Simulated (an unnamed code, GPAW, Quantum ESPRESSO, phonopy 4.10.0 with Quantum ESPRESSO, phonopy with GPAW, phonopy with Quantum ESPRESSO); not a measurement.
## Ca3W (Fm-3m): modes at Γ in several programs: from forces to phonons, Quantum ESPRESSO PBE (own cell)

phonopy 4.10.0 with Quantum ESPRESSO 7.5; DFT PBE, scalar-relativistic, plane waves, JTH PAW pseudopotentials.

The structure was built from a prototype and need not be the compound's stable phase.

It takes space group Fm-3m (No. 225, cubic). The conventional cell has a = 7.662 Å, b = 7.662 Å, c = 7.662 Å, α = 90.00°, β = 90.00°, γ = 90.00°. W has 8 Ca at 3.32 Å nearest. Nearest to Ca lie 8 Ca at 3.32 Å. Nearest to Ca lie 4 Ca at 3.32 Å and 4 W at 3.32 Å. Farther neighbours are not listed.

Worked out from the results:

| Quantity | Value |
| --- | --- |
| highest optical zone-centre mode (no LO-TO term) | 199.1 cm⁻¹ |
| lowest optical zone-centre mode | 74.93 cm⁻¹ |

No LO-TO term; unit eigenvectors of the mass-weighted matrix. The modes at Γ (shares of kinetic energy by element, %):

| mode | frequency (cm⁻¹) | symmetry | W % | Ca % |
| --- | --- | --- | --- | --- |
| 1 | 0.0 | T1u | 60 | 40 |
| 2 | 0.0 | T1u | 60 | 40 |
| 3 | 0.0 | T1u | 60 | 40 |
| 4 | 74.9 | T1u | 37 | 63 |
| 5 | 74.9 | T1u | 37 | 63 |
| 6 | 74.9 | T1u | 37 | 63 |
| 7 | 172.7 | T2g | 0 | 100 |
| 8 | 172.7 | T2g | 0 | 100 |
| 9 | 172.7 | T2g | 0 | 100 |
| 10 | 199.1 | T1u | 3 | 97 |
| 11 | 199.1 | T1u | 3 | 97 |
| 12 | 199.1 | T1u | 3 | 97 |

Displacements in mode 5 (74.9 cm⁻¹), the largest set to 1:
```
W1  -0.44  0.08 -0.01
Ca2  1.00 -0.17  0.02
Ca3  0.52 -0.09  0.01
Ca4  0.52 -0.09  0.01
```

Displacements in mode 8 (172.7 cm⁻¹), the largest set to 1:
```
W1   0.00  0.00  0.00
Ca2  0.00  0.00  0.00
Ca3  0.10 -0.33 -1.00
Ca4 -0.10  0.33  1.00
```

The lowest optical mode at Γ lies at 75 cm⁻¹.

What was run to get this?

The system, level and task follow from the heading and the kind of results. Meshes, cutoffs and thresholds can't be read from the results; these are the ones that the run used.

Contents of phonons.py:

```python
import numpy as np
import phonopy

ph = phonopy.load('phonopy_disp.yaml', produce_fc=False, is_nac=False)
f = np.load('forces.npy')
ph.forces = f - f.mean(axis=1, keepdims=True)
ph.produce_force_constants()
ph.symmetrize_force_constants()
ph.run_qpoints([[0, 0, 0]])
print('THz', np.round(ph.qpoints.frequencies[0], 3))
ph.set_irreps([0, 0, 0], degeneracy_tolerance=0.05)
ph.show_irreps()
```

Run with:

```sh
$ python phonons.py
```

Measured cost: 10 min on 2 threads of Arm Neoverse V1, shared host (Quantum ESPRESSO, forces on displaced supercells, PBE, Ca3W, 4 atoms, k-mesh 8×8×8, supercell 1×1×1).

[Host names and launcher messages were left out of these logs when they were recorded.]

[Logs are printed without paths, hosts, clocks, repeated set-up lines and the standing remarks that a program may print on its own settings, such as how far it seeks lower states.]

[Hosts, paths, dates, database ids (printed as entryN), source tags and the programs' standing remarks are cut or masked in the printed files.]
